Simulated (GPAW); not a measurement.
**1T-PtSeTe monolayer: work function by functional and basis**

How far do functional and basis move the work function of 1T-PtSeTe monolayer? Where a layer proves gapped, the work function hangs on where the smearing puts the Fermi level, and the band edges take its place.

Calculated with GPAW 26.7.0; GPAW, PAW setups; layer in a repeated cell with vacuum, relaxation of atoms and in-plane cell, in the first sound run; inputs show where later runs differ.

### Step 1. Set-up

The cell holds 3 atoms: 1 Te, 1 Pt and 1 Se. Its edges and angles: a = 3.885 Å, b = 3.885 Å, c = 18.332 Å, α = 90.0°, β = 90.0°, γ = 120.0°. Vacuum lies along c.

### Step 2. Relaxing the atoms

Forces are removed first; all later runs use this geometry.

File run.py:

```python
import json
import numpy as np
from ase import Atoms
from ase.filters import FrechetCellFilter
from ase.optimize import BFGS
from gpaw import GPAW, PW

slab = Atoms(
    ['Te', 'Pt', 'Se'],
    positions=[
        [1.94250, 1.12150, 8.00000],
        [0.00000, 0.00000, 9.36173],
        [-0.00000, 2.24301, 10.33233]],
    cell=[[3.885, 0.0, 0.0], [-1.9425, 3.36451, 0.0], [0.0, 0.0, 18.3323]],
    pbc=[True, True, True])

slab.calc = GPAW(mode=PW(600), xc='PBE', kpts={'size': (9, 9, 1), 'gamma': True},
                 occupations={'name': 'fermi-dirac', 'width': 0.05}, nbands='160%',
                 convergence={'density': 1e-05}, maxiter=200,
                 symmetry={'tolerance': 1e-3}, txt='slab.txt')
result = {}
# The in-plane cell is free; stress needs a cell that repeats along all three vectors
path = []
opt = BFGS(FrechetCellFilter(slab, mask=[1, 1, 0, 0, 0, 1]), maxstep=0.2)
opt.attach(lambda: path.append((slab.get_potential_energy(), slab.positions.tolist(), slab.get_forces().tolist())))
result['relaxed'] = bool(opt.run(fmax=0.02, steps=45))
result['path'] = path
result['cell'] = slab.cell.tolist()
print('in-plane lattice', slab.cell.cellpar().round(4)[[0, 1, 5]])
energy = slab.get_potential_energy()
fermi = slab.calc.get_fermi_level()
v = slab.calc.get_electrostatic_potential().mean((0, 1)) - fermi
n = slab.calc.get_pseudo_density().mean((0, 1))
L = slab.cell[2, 2]
z = np.arange(len(v)) * L / len(v)
low, high = slab.positions[:, 2].min(), slab.positions[:, 2].max()
below, above = np.interp([low - 5.8, high + 5.8], z, v)
slopes = [np.interp(x, z, np.gradient(v, z)) for x in (low - 5.8, high + 5.8)]
eps = np.array([[slab.calc.get_eigenvalues(k, s) for k in range(len(slab.calc.get_ibz_k_points()))]
                for s in range(slab.calc.get_number_of_spins())]) - fermi
top, bottom = eps[eps < 0].max(), eps[eps > 0].min()
dipole = slab.get_dipole_moment()[2]
print(f'energy {energy:.4f} eV, Fermi level {fermi:.4f} eV, dipole {dipole:.5f} e A')
print(f'potential 5.8 A off the faces, from the Fermi level: lower {below:.4f} eV, upper {above:.4f} eV')
print(f'slope of the potential there: lower {slopes[0]:.5f}, upper {slopes[1]:.5f} eV/A')
print(f'nearest levels on the mesh: {top:.4f} and {bottom:.4f} eV')
print('magnetic moment', round(slab.get_magnetic_moment(), 3))
result.update(energy=energy, fermi=fermi, dipole=dipole, below=below, above=above, slopes=slopes, edges=[top, bottom],
              z=z.tolist(), v=v.tolist(), n=n.tolist(), positions=slab.positions.tolist(),
              forces=slab.get_forces(apply_constraint=False).tolist(), moments=slab.get_magnetic_moments().tolist())
json.dump(result, open('result.json', 'w'))
```

Launch:

```sh
$ OMP_NUM_THREADS=1 OPENBLAS_NUM_THREADS=1 python run.py
```

Log:

```text
Step          Energy          fmax
BFGS:    0      -13.669850        3.161122
BFGS:    1      -13.926898        2.193618
BFGS:    2      -14.144968        0.526834
BFGS:    3      -14.155629        0.296136
BFGS:    4      -14.163991        0.352764
BFGS:    5      -14.177153        0.339495
BFGS:    6      -14.188922        0.231762
BFGS:    7      -14.194248        0.111855
BFGS:    8      -14.194997        0.019475
in-plane lattice [  3.8877   3.8877 120.    ]
energy -14.1950 eV, Fermi level -1.1338 eV, dipole -0.07882 e A
potential 5.8 A off the faces, from the Fermi level: lower 4.6357 eV, upper 4.8750 eV
slope of the potential there: lower -0.05928, upper -0.05932 eV/A
nearest levels on the mesh: -0.4897 and 0.5228 eV
magnetic moment 0.0
```

The job ended after 8.5 min (1 thread of Arm Neoverse V1, shared host; peak memory 0.38 GiB).

Numbers from this step:

```yaml
dipole_along_the_normal: -0.07882 e·Å
levels_nearest_the_fermi_level_on_the_mesh: -0.4897, 0.5228 eV from the Fermi level
```

Electrostatic potential energy of an electron (without an applied field's), less the Fermi level, planar mean against z:

| z (Å) | electrostatic potential energy of an electron (without an applied field's), less the Fermi level, planar mean (eV) |
| --- | --- |
| 0 | 4.76 |
| 1 | 4.70 |
| 2 | 4.64 |
| 3 | 4.58 |
| 4 | 4.52 |
| 5 | 4.44 |
| 6 | 4.07 |
| 7 | -0.538 |
| 8 | -16.4 |
| 9 | -11.5 |
| 10 | -7.14 |
| 11 | -4.77 |
| 12 | 4.53 |
| 13 | 5.04 |
| 14 | 5.01 |
| 15 | 4.96 |
| 16 | 4.90 |
| 17 | 4.84 |
| 18 | 4.78 |

The pseudo valence density, planar mean by z:

| z (Å) | pseudo valence density, planar mean (e/Å³) |
| --- | --- |
| 0.00 | 0 |
| 0.52 | 0 |
| 1.05 | 0 |
| 1.40 | 0 |
| 1.92 | 0 |
| 2.44 | 0 |
| 2.97 | 5.2e-6 |
| 3.49 | 1.7e-5 |
| 3.84 | 4.3e-5 |
| 4.36 | 1.7e-4 |
| 4.89 | 6.7e-4 |
| 5.41 | 0.00273 |
| 5.94 | 0.0113 |
| 6.46 | 0.0463 |
| 6.81 | 0.110 |
| 7.33 | 0.249 |
| 7.86 | 0.108 |
| 8.38 | 0.412 |
| 8.90 | 0.823 |
| 9.25 | 1.31 |
| 9.78 | 0.615 |
| 10.30 | 0.356 |
| 10.82 | 0.265 |
| 11.35 | 0.162 |
| 11.70 | 0.0660 |
| 12.22 | 0.0145 |
| 12.75 | 0.00316 |
| 13.27 | 7.2e-4 |
| 13.79 | 1.7e-4 |
| 14.32 | 4.2e-5 |
| 14.67 | 1.6e-5 |
| 15.19 | 4.5e-6 |
| 15.71 | 0 |
| 16.24 | 0 |
| 16.76 | 0 |
| 17.11 | 0 |
| 17.63 | 0 |
| 18.16 | 0 |

The relaxation lowered the energy of the cell by 0.525 eV (energies extrapolated to zero smearing; the optimiser's log prints free energies). The largest force left on a free atom is 0.019 eV/Å.

### Step 3. The slab's potential

With the geometry fixed, the planar mean of the potential gives the vacuum level on each side.

This step: GPAW, PAW setups; slab in vacuum (GPAW 26.7.0).

The cell differs from the one that the last finished run ended in (c 18.332 → 18.697 Å).

run.py: that of step 2 with these lines changed.

```diff
@@ -3,4 +3,2 @@
 from ase import Atoms
-from ase.filters import FrechetCellFilter
-from ase.optimize import BFGS
 from gpaw import GPAW, PW
@@ -10,21 +8,14 @@
     positions=[
-        [1.94250, 1.12150, 8.00000],
-        [0.00000, 0.00000, 9.36173],
-        [-0.00000, 2.24301, 10.33233]],
-    cell=[[3.885, 0.0, 0.0], [-1.9425, 3.36451, 0.0], [0.0, 0.0, 18.3323]],
-    pbc=[True, True, True])
+        [1.94386, 1.12229, 8.00000],
+        [-0.00000, -0.00000, 9.40123],
+        [-0.00000, 2.24458, 10.69668]],
+    cell=[[3.88772, 0.0, 0.0], [-1.94386, 3.36687, 0.0], [0.0, 0.0, 18.6967]],
+    pbc=[True, True, False])
 
-slab.calc = GPAW(mode=PW(600), xc='PBE', kpts={'size': (9, 9, 1), 'gamma': True},
+slab.calc = GPAW(mode=PW(400), xc='PBE', kpts={'size': (9, 9, 1), 'gamma': True},
                  occupations={'name': 'fermi-dirac', 'width': 0.05}, nbands='160%',
                  convergence={'density': 1e-05}, maxiter=200,
+                 poissonsolver={'dipolelayer': 'xy'},
                  symmetry={'tolerance': 1e-3}, txt='slab.txt')
 result = {}
-# The in-plane cell is free; stress needs a cell that repeats along all three vectors
-path = []
-opt = BFGS(FrechetCellFilter(slab, mask=[1, 1, 0, 0, 0, 1]), maxstep=0.2)
-opt.attach(lambda: path.append((slab.get_potential_energy(), slab.positions.tolist(), slab.get_forces().tolist())))
-result['relaxed'] = bool(opt.run(fmax=0.02, steps=45))
-result['path'] = path
-result['cell'] = slab.cell.tolist()
-print('in-plane lattice', slab.cell.cellpar().round(4)[[0, 1, 5]])
 energy = slab.get_potential_energy()
```

Log:

```text
energy -14.1383 eV, Fermi level -1.2093 eV, dipole -0.05668 e A
potential 5.8 A off the faces, from the Fermi level: lower 4.3727 eV, upper 5.1531 eV
slope of the potential there: lower -0.00008, upper -0.00008 eV/A
nearest levels on the mesh: -0.4896 and 0.5224 eV
magnetic moment 0.0
```

It took 32 s on 1 thread; peak memory 0.2 GiB.

Numbers from this step:

```
dipole along the normal                    : -0.05668 e·Å
levels nearest the Fermi level on the mesh : -0.4896, 0.5224 eV from the Fermi level
upper work function                        : 5.153 eV
lower work function                        : 4.373 eV
upper ionisation energy                    : 5.643 eV
```

Table of electrostatic potential energy of an electron (without an applied field's), less the Fermi level, planar mean by z:

z (Å), electrostatic potential energy of an electron (without an applied field's), less the Fermi level, planar mean (eV) and a bar from the least value:
```
      0.0        4.8 #############################
      0.5        4.4 #############################
      1.0        4.4 #############################
      1.5        4.4 #############################
      2.0        4.4 #############################
      2.5        4.4 #############################
      3.0        4.4 #############################
      3.5        4.4 #############################
      4.0        4.4 #############################
      4.5        4.4 #############################
      5.0        4.4 #############################
      5.5        4.3 #############################
      6.0        4.1 #############################
      6.5        3.5 ############################
      7.0        0.9 ########################
      7.5       -7.4 #############
      8.0      -17.3 
      8.5       -9.9 ##########
      9.0       -9.8 ##########
      9.5      -13.0 ######
     10.0       -7.2 #############
     10.5      -12.4 #######
     11.0       -8.3 ############
     11.5        1.4 #########################
     12.0        4.3 #############################
     12.5        4.9 ##############################
     13.0        5.1 ##############################
     13.5        5.1 ##############################
     14.0        5.1 ##############################
     14.5        5.2 ##############################
     15.0        5.2 ##############################
     15.5        5.2 ##############################
     16.0        5.2 ##############################
     16.5        5.2 ##############################
     17.0        5.2 ##############################
     17.5        5.2 ##############################
     18.0        5.2 ##############################
     18.5        5.0 ##############################
```

Table of pseudo valence density, planar mean by z:

| z (Å) | pseudo valence density, planar mean (e/Å³) |
| --- | --- |
| 0.00 | 0 |
| 0.62 | 0 |
| 1.25 | 0 |
| 1.87 | 1.5e-6 |
| 2.49 | 0 |
| 3.12 | 6.9e-6 |
| 3.74 | 2.3e-5 |
| 4.36 | 1.3e-4 |
| 5.19 | 0.00109 |
| 5.82 | 0.00576 |
| 6.44 | 0.0310 |
| 7.06 | 0.144 |
| 7.69 | 0.206 |
| 8.31 | 0.292 |
| 8.93 | 0.663 |
| 9.56 | 1.19 |
| 10.18 | 0.470 |
| 10.80 | 0.196 |
| 11.43 | 0.184 |
| 12.05 | 0.0355 |
| 12.67 | 0.00569 |
| 13.30 | 9.5e-4 |
| 14.13 | 9.6e-5 |
| 14.75 | 1.6e-5 |
| 15.37 | 5.1e-6 |
| 16.00 | 0 |
| 16.62 | 1.8e-6 |
| 17.24 | 0 |
| 17.87 | 0 |
| 18.49 | 0 |

The layer is gapped, so the Fermi level lies somewhere inside the gap, set by smearing and numerics, and these work functions are no property of the material; the band edges below the vacuum level are. The potential is flat to 7.9e-5 eV/Å where it is read, so the vacuum is wide enough.

### Step 4. Self-consistent run: xc = "RPBE"

The same geometry under RPBE, to see how far the functional moves the levels against the vacuum.

run.py: that of step 3 with these lines changed.

```diff
@@ -14,3 +14,3 @@
 
-slab.calc = GPAW(mode=PW(400), xc='PBE', kpts={'size': (9, 9, 1), 'gamma': True},
+slab.calc = GPAW(mode=PW(400), xc='RPBE', kpts={'size': (9, 9, 1), 'gamma': True},
                  occupations={'name': 'fermi-dirac', 'width': 0.05}, nbands='160%',
```

Log:

```text
energy -12.9198 eV, Fermi level -1.1041 eV, dipole -0.05756 e A
potential 5.8 A off the faces, from the Fermi level: lower 4.2630 eV, upper 5.0555 eV
slope of the potential there: lower -0.00009, upper -0.00008 eV/A
nearest levels on the mesh: -0.5048 and 0.5394 eV
magnetic moment 0.0
```

Elapsed: 34 s, on 1 thread; peak memory 0.2 GiB.

Numbers from this step:

```
dipole along the normal                    : -0.05756 e·Å
levels nearest the Fermi level on the mesh : -0.5048, 0.5394 eV from the Fermi level
upper work function                        : 5.056 eV
lower work function                        : 4.263 eV
upper ionisation energy                    : 5.560 eV
```

The electrostatic potential energy of an electron (without an applied field's), less the Fermi level, planar mean by z:

| z (Å) | electrostatic potential energy of an electron (without an applied field's), less the Fermi level, planar mean (eV) |
| --- | --- |
| 0.0 | 4.66 |
| 0.5 | 4.26 |
| 1.0 | 4.26 |
| 1.5 | 4.26 |
| 2.0 | 4.26 |
| 2.5 | 4.26 |
| 3.0 | 4.26 |
| 3.5 | 4.26 |
| 4.0 | 4.26 |
| 4.5 | 4.26 |
| 5.0 | 4.24 |
| 5.5 | 4.19 |
| 6.0 | 4.01 |
| 6.5 | 3.33 |
| 7.0 | 0.769 |
| 7.5 | -7.51 |
| 8.0 | -17.4 |
| 8.5 | -10.0 |
| 9.0 | -9.93 |
| 9.5 | -13.1 |
| 10.0 | -7.34 |
| 10.5 | -12.5 |
| 11.0 | -8.43 |
| 11.5 | 1.32 |
| 12.0 | 4.16 |
| 12.5 | 4.84 |
| 13.0 | 5.00 |
| 13.5 | 5.04 |
| 14.0 | 5.05 |
| 14.5 | 5.05 |
| 15.0 | 5.06 |
| 15.5 | 5.06 |
| 16.0 | 5.06 |
| 16.5 | 5.06 |
| 17.0 | 5.06 |
| 17.5 | 5.06 |
| 18.0 | 5.06 |
| 18.5 | 4.88 |

Table of pseudo valence density, planar mean by z:

| z (Å) | pseudo valence density, planar mean (e/Å³) |
| --- | --- |
| 0.00 | 0 |
| 0.42 | 0 |
| 1.04 | 0 |
| 1.45 | 0 |
| 2.08 | 0 |
| 2.49 | 0 |
| 2.91 | 1.9e-6 |
| 3.53 | 1.9e-5 |
| 3.95 | 5.0e-5 |
| 4.57 | 2.3e-4 |
| 4.99 | 6.7e-4 |
| 5.40 | 0.00192 |
| 6.02 | 0.0100 |
| 6.44 | 0.0309 |
| 7.06 | 0.144 |
| 7.48 | 0.249 |
| 7.89 | 0.117 |
| 8.52 | 0.413 |
| 8.93 | 0.663 |
| 9.56 | 1.19 |
| 9.97 | 0.562 |
| 10.59 | 0.231 |
| 11.01 | 0.279 |
| 11.43 | 0.184 |
| 12.05 | 0.0354 |
| 12.46 | 0.0104 |
| 13.09 | 0.00177 |
| 13.50 | 5.7e-4 |
| 13.92 | 1.8e-4 |
| 14.54 | 3.6e-5 |
| 14.96 | 1.3e-5 |
| 15.58 | 0 |
| 16.00 | 0 |
| 16.41 | -1.3e-6 |
| 17.03 | 1.5e-6 |
| 17.45 | 0 |
| 18.07 | 0 |
| 18.49 | 0 |

Force by atom:

| atom | x (eV/Å) | y (eV/Å) | z (eV/Å) | size |
| --- | --- | --- | --- | --- |
| Te1 | 0.000 | 0.000 | -0.220 | 0.220 |
| Pt2 | 0.000 | 0.000 | 0.034 | 0.034 |
| Se3 | 0.000 | 0.000 | 0.185 | 0.185 |

The highest filled level lies 0.505 eV under the Fermi level, so the ionisation energy from the upper face is 5.056 + 0.505 = 5.560 eV, against 5.643 eV in the base run.

### Step 5. Self-consistent run: xc = "LDA"

The same geometry under LDA, to see how far the functional moves the levels against the vacuum.

run.py: that of step 4 with these lines changed.

```diff
@@ -14,3 +14,3 @@
 
-slab.calc = GPAW(mode=PW(400), xc='RPBE', kpts={'size': (9, 9, 1), 'gamma': True},
+slab.calc = GPAW(mode=PW(400), xc='LDA', kpts={'size': (9, 9, 1), 'gamma': True},
                  occupations={'name': 'fermi-dirac', 'width': 0.05}, nbands='160%',
```

Log:

```text
energy -16.6570 eV, Fermi level -1.4963 eV, dipole -0.05594 e A
potential 5.8 A off the faces, from the Fermi level: lower 4.6452 eV, upper 5.4153 eV
slope of the potential there: lower -0.00007, upper -0.00008 eV/A
nearest levels on the mesh: -0.4671 and 0.4927 eV
magnetic moment 0.0
```

Wall time 30 s (1 thread); peak memory 0.2 GiB.

Numbers from this step:

```
dipole along the normal                    : -0.05594 e·Å
levels nearest the Fermi level on the mesh : -0.4671, 0.4927 eV from the Fermi level
upper work function                        : 5.415 eV
lower work function                        : 4.645 eV
upper ionisation energy                    : 5.882 eV
```

The electrostatic potential energy of an electron (without an applied field's), less the Fermi level, planar mean by z:

| z (Å) | electrostatic potential energy of an electron (without an applied field's), less the Fermi level, planar mean (eV) |
| --- | --- |
| 0.0 | 5.03 |
| 0.5 | 4.65 |
| 1.0 | 4.65 |
| 1.5 | 4.65 |
| 2.0 | 4.65 |
| 2.5 | 4.65 |
| 3.0 | 4.65 |
| 3.5 | 4.65 |
| 4.0 | 4.64 |
| 4.5 | 4.64 |
| 5.0 | 4.63 |
| 5.5 | 4.58 |
| 6.0 | 4.41 |
| 6.5 | 3.73 |
| 7.0 | 1.19 |
| 7.5 | -7.05 |
| 8.0 | -16.9 |
| 8.5 | -9.54 |
| 9.0 | -9.48 |
| 9.5 | -12.6 |
| 10.0 | -6.90 |
| 10.5 | -12.0 |
| 11.0 | -8.00 |
| 11.5 | 1.71 |
| 12.0 | 4.54 |
| 12.5 | 5.21 |
| 13.0 | 5.37 |
| 13.5 | 5.40 |
| 14.0 | 5.41 |
| 14.5 | 5.41 |
| 15.0 | 5.42 |
| 15.5 | 5.42 |
| 16.0 | 5.41 |
| 16.5 | 5.42 |
| 17.0 | 5.42 |
| 17.5 | 5.42 |
| 18.0 | 5.42 |
| 18.5 | 5.24 |

The highest filled level lies 0.467 eV under the Fermi level, so the ionisation energy from the upper face is 5.415 + 0.467 = 5.882 eV, against 5.643 eV in the base run.

### Step 6. Self-consistent run: xc = "revPBE"

The same geometry under revPBE, to see how far the functional moves the levels against the vacuum.

run.py: that of step 5 with these lines changed.

```diff
@@ -14,3 +14,3 @@
 
-slab.calc = GPAW(mode=PW(400), xc='LDA', kpts={'size': (9, 9, 1), 'gamma': True},
+slab.calc = GPAW(mode=PW(400), xc='revPBE', kpts={'size': (9, 9, 1), 'gamma': True},
                  occupations={'name': 'fermi-dirac', 'width': 0.05}, nbands='160%',
```

Log:

```text
energy -13.1024 eV, Fermi level -1.1105 eV, dipole -0.05716 e A
potential 5.8 A off the faces, from the Fermi level: lower 4.2628 eV, upper 5.0498 eV
slope of the potential there: lower -0.00008, upper -0.00008 eV/A
nearest levels on the mesh: -0.5036 and 0.5384 eV
magnetic moment 0.0
```

The job ended after 33 s (1 thread; peak memory 0.2 GiB).

This step gave:

```yaml
dipole_along_the_normal: -0.05716 e·Å
levels_nearest_the_fermi_level_on_the_mesh: -0.5036, 0.5384 eV from the Fermi level
upper_work_function: 5.050 eV
lower_work_function: 4.263 eV
upper_ionisation_energy: 5.553 eV
```

The highest filled level lies 0.504 eV under the Fermi level, so the ionisation energy from the upper face is 5.050 + 0.504 = 5.553 eV, against 5.643 eV in the base run.

### Step 7. OptPBE vdW: xc = "optPBE-vdW"

The same geometry under optPBE-vdW, to see how far the functional moves the levels against the vacuum (the van der Waals functionals take revPBE setups).

run.py: that of step 6 with these lines changed.

```diff
@@ -14,3 +14,3 @@
 
-slab.calc = GPAW(mode=PW(400), xc='revPBE', kpts={'size': (9, 9, 1), 'gamma': True},
+slab.calc = GPAW(mode=PW(400), xc='optPBE-vdW', kpts={'size': (9, 9, 1), 'gamma': True},
                  occupations={'name': 'fermi-dirac', 'width': 0.05}, nbands='160%',
```

Log:

```text
energy -57.1590 eV, Fermi level -1.3879 eV, dipole -0.05787 e A
potential 5.8 A off the faces, from the Fermi level: lower 4.6043 eV, upper 5.4011 eV
slope of the potential there: lower -0.00010, upper -0.00007 eV/A
nearest levels on the mesh: -0.4684 and 0.5026 eV
magnetic moment 0.0
```

Run time: 43 s. Hardware: 1 thread; peak memory 0.35 GiB.

This step gave:

```
dipole along the normal                    : -0.05787 e·Å
levels nearest the Fermi level on the mesh : -0.4684, 0.5026 eV from the Fermi level
upper work function                        : 5.401 eV
lower work function                        : 4.604 eV
upper ionisation energy                    : 5.869 eV
```

The highest filled level lies 0.468 eV under the Fermi level, so the ionisation energy from the upper face is 5.401 + 0.468 = 5.869 eV, against 5.643 eV in the base run.

(Continued in part 2 of 2.)

[Logs are printed without paths, hosts, clocks, repeated set-up lines and the standing remarks that a program may print on its own settings, such as how far it seeks lower states.]

[Hosts, paths, dates, database ids (printed as entryN), source tags and the programs' standing remarks are cut or masked in the printed files.]
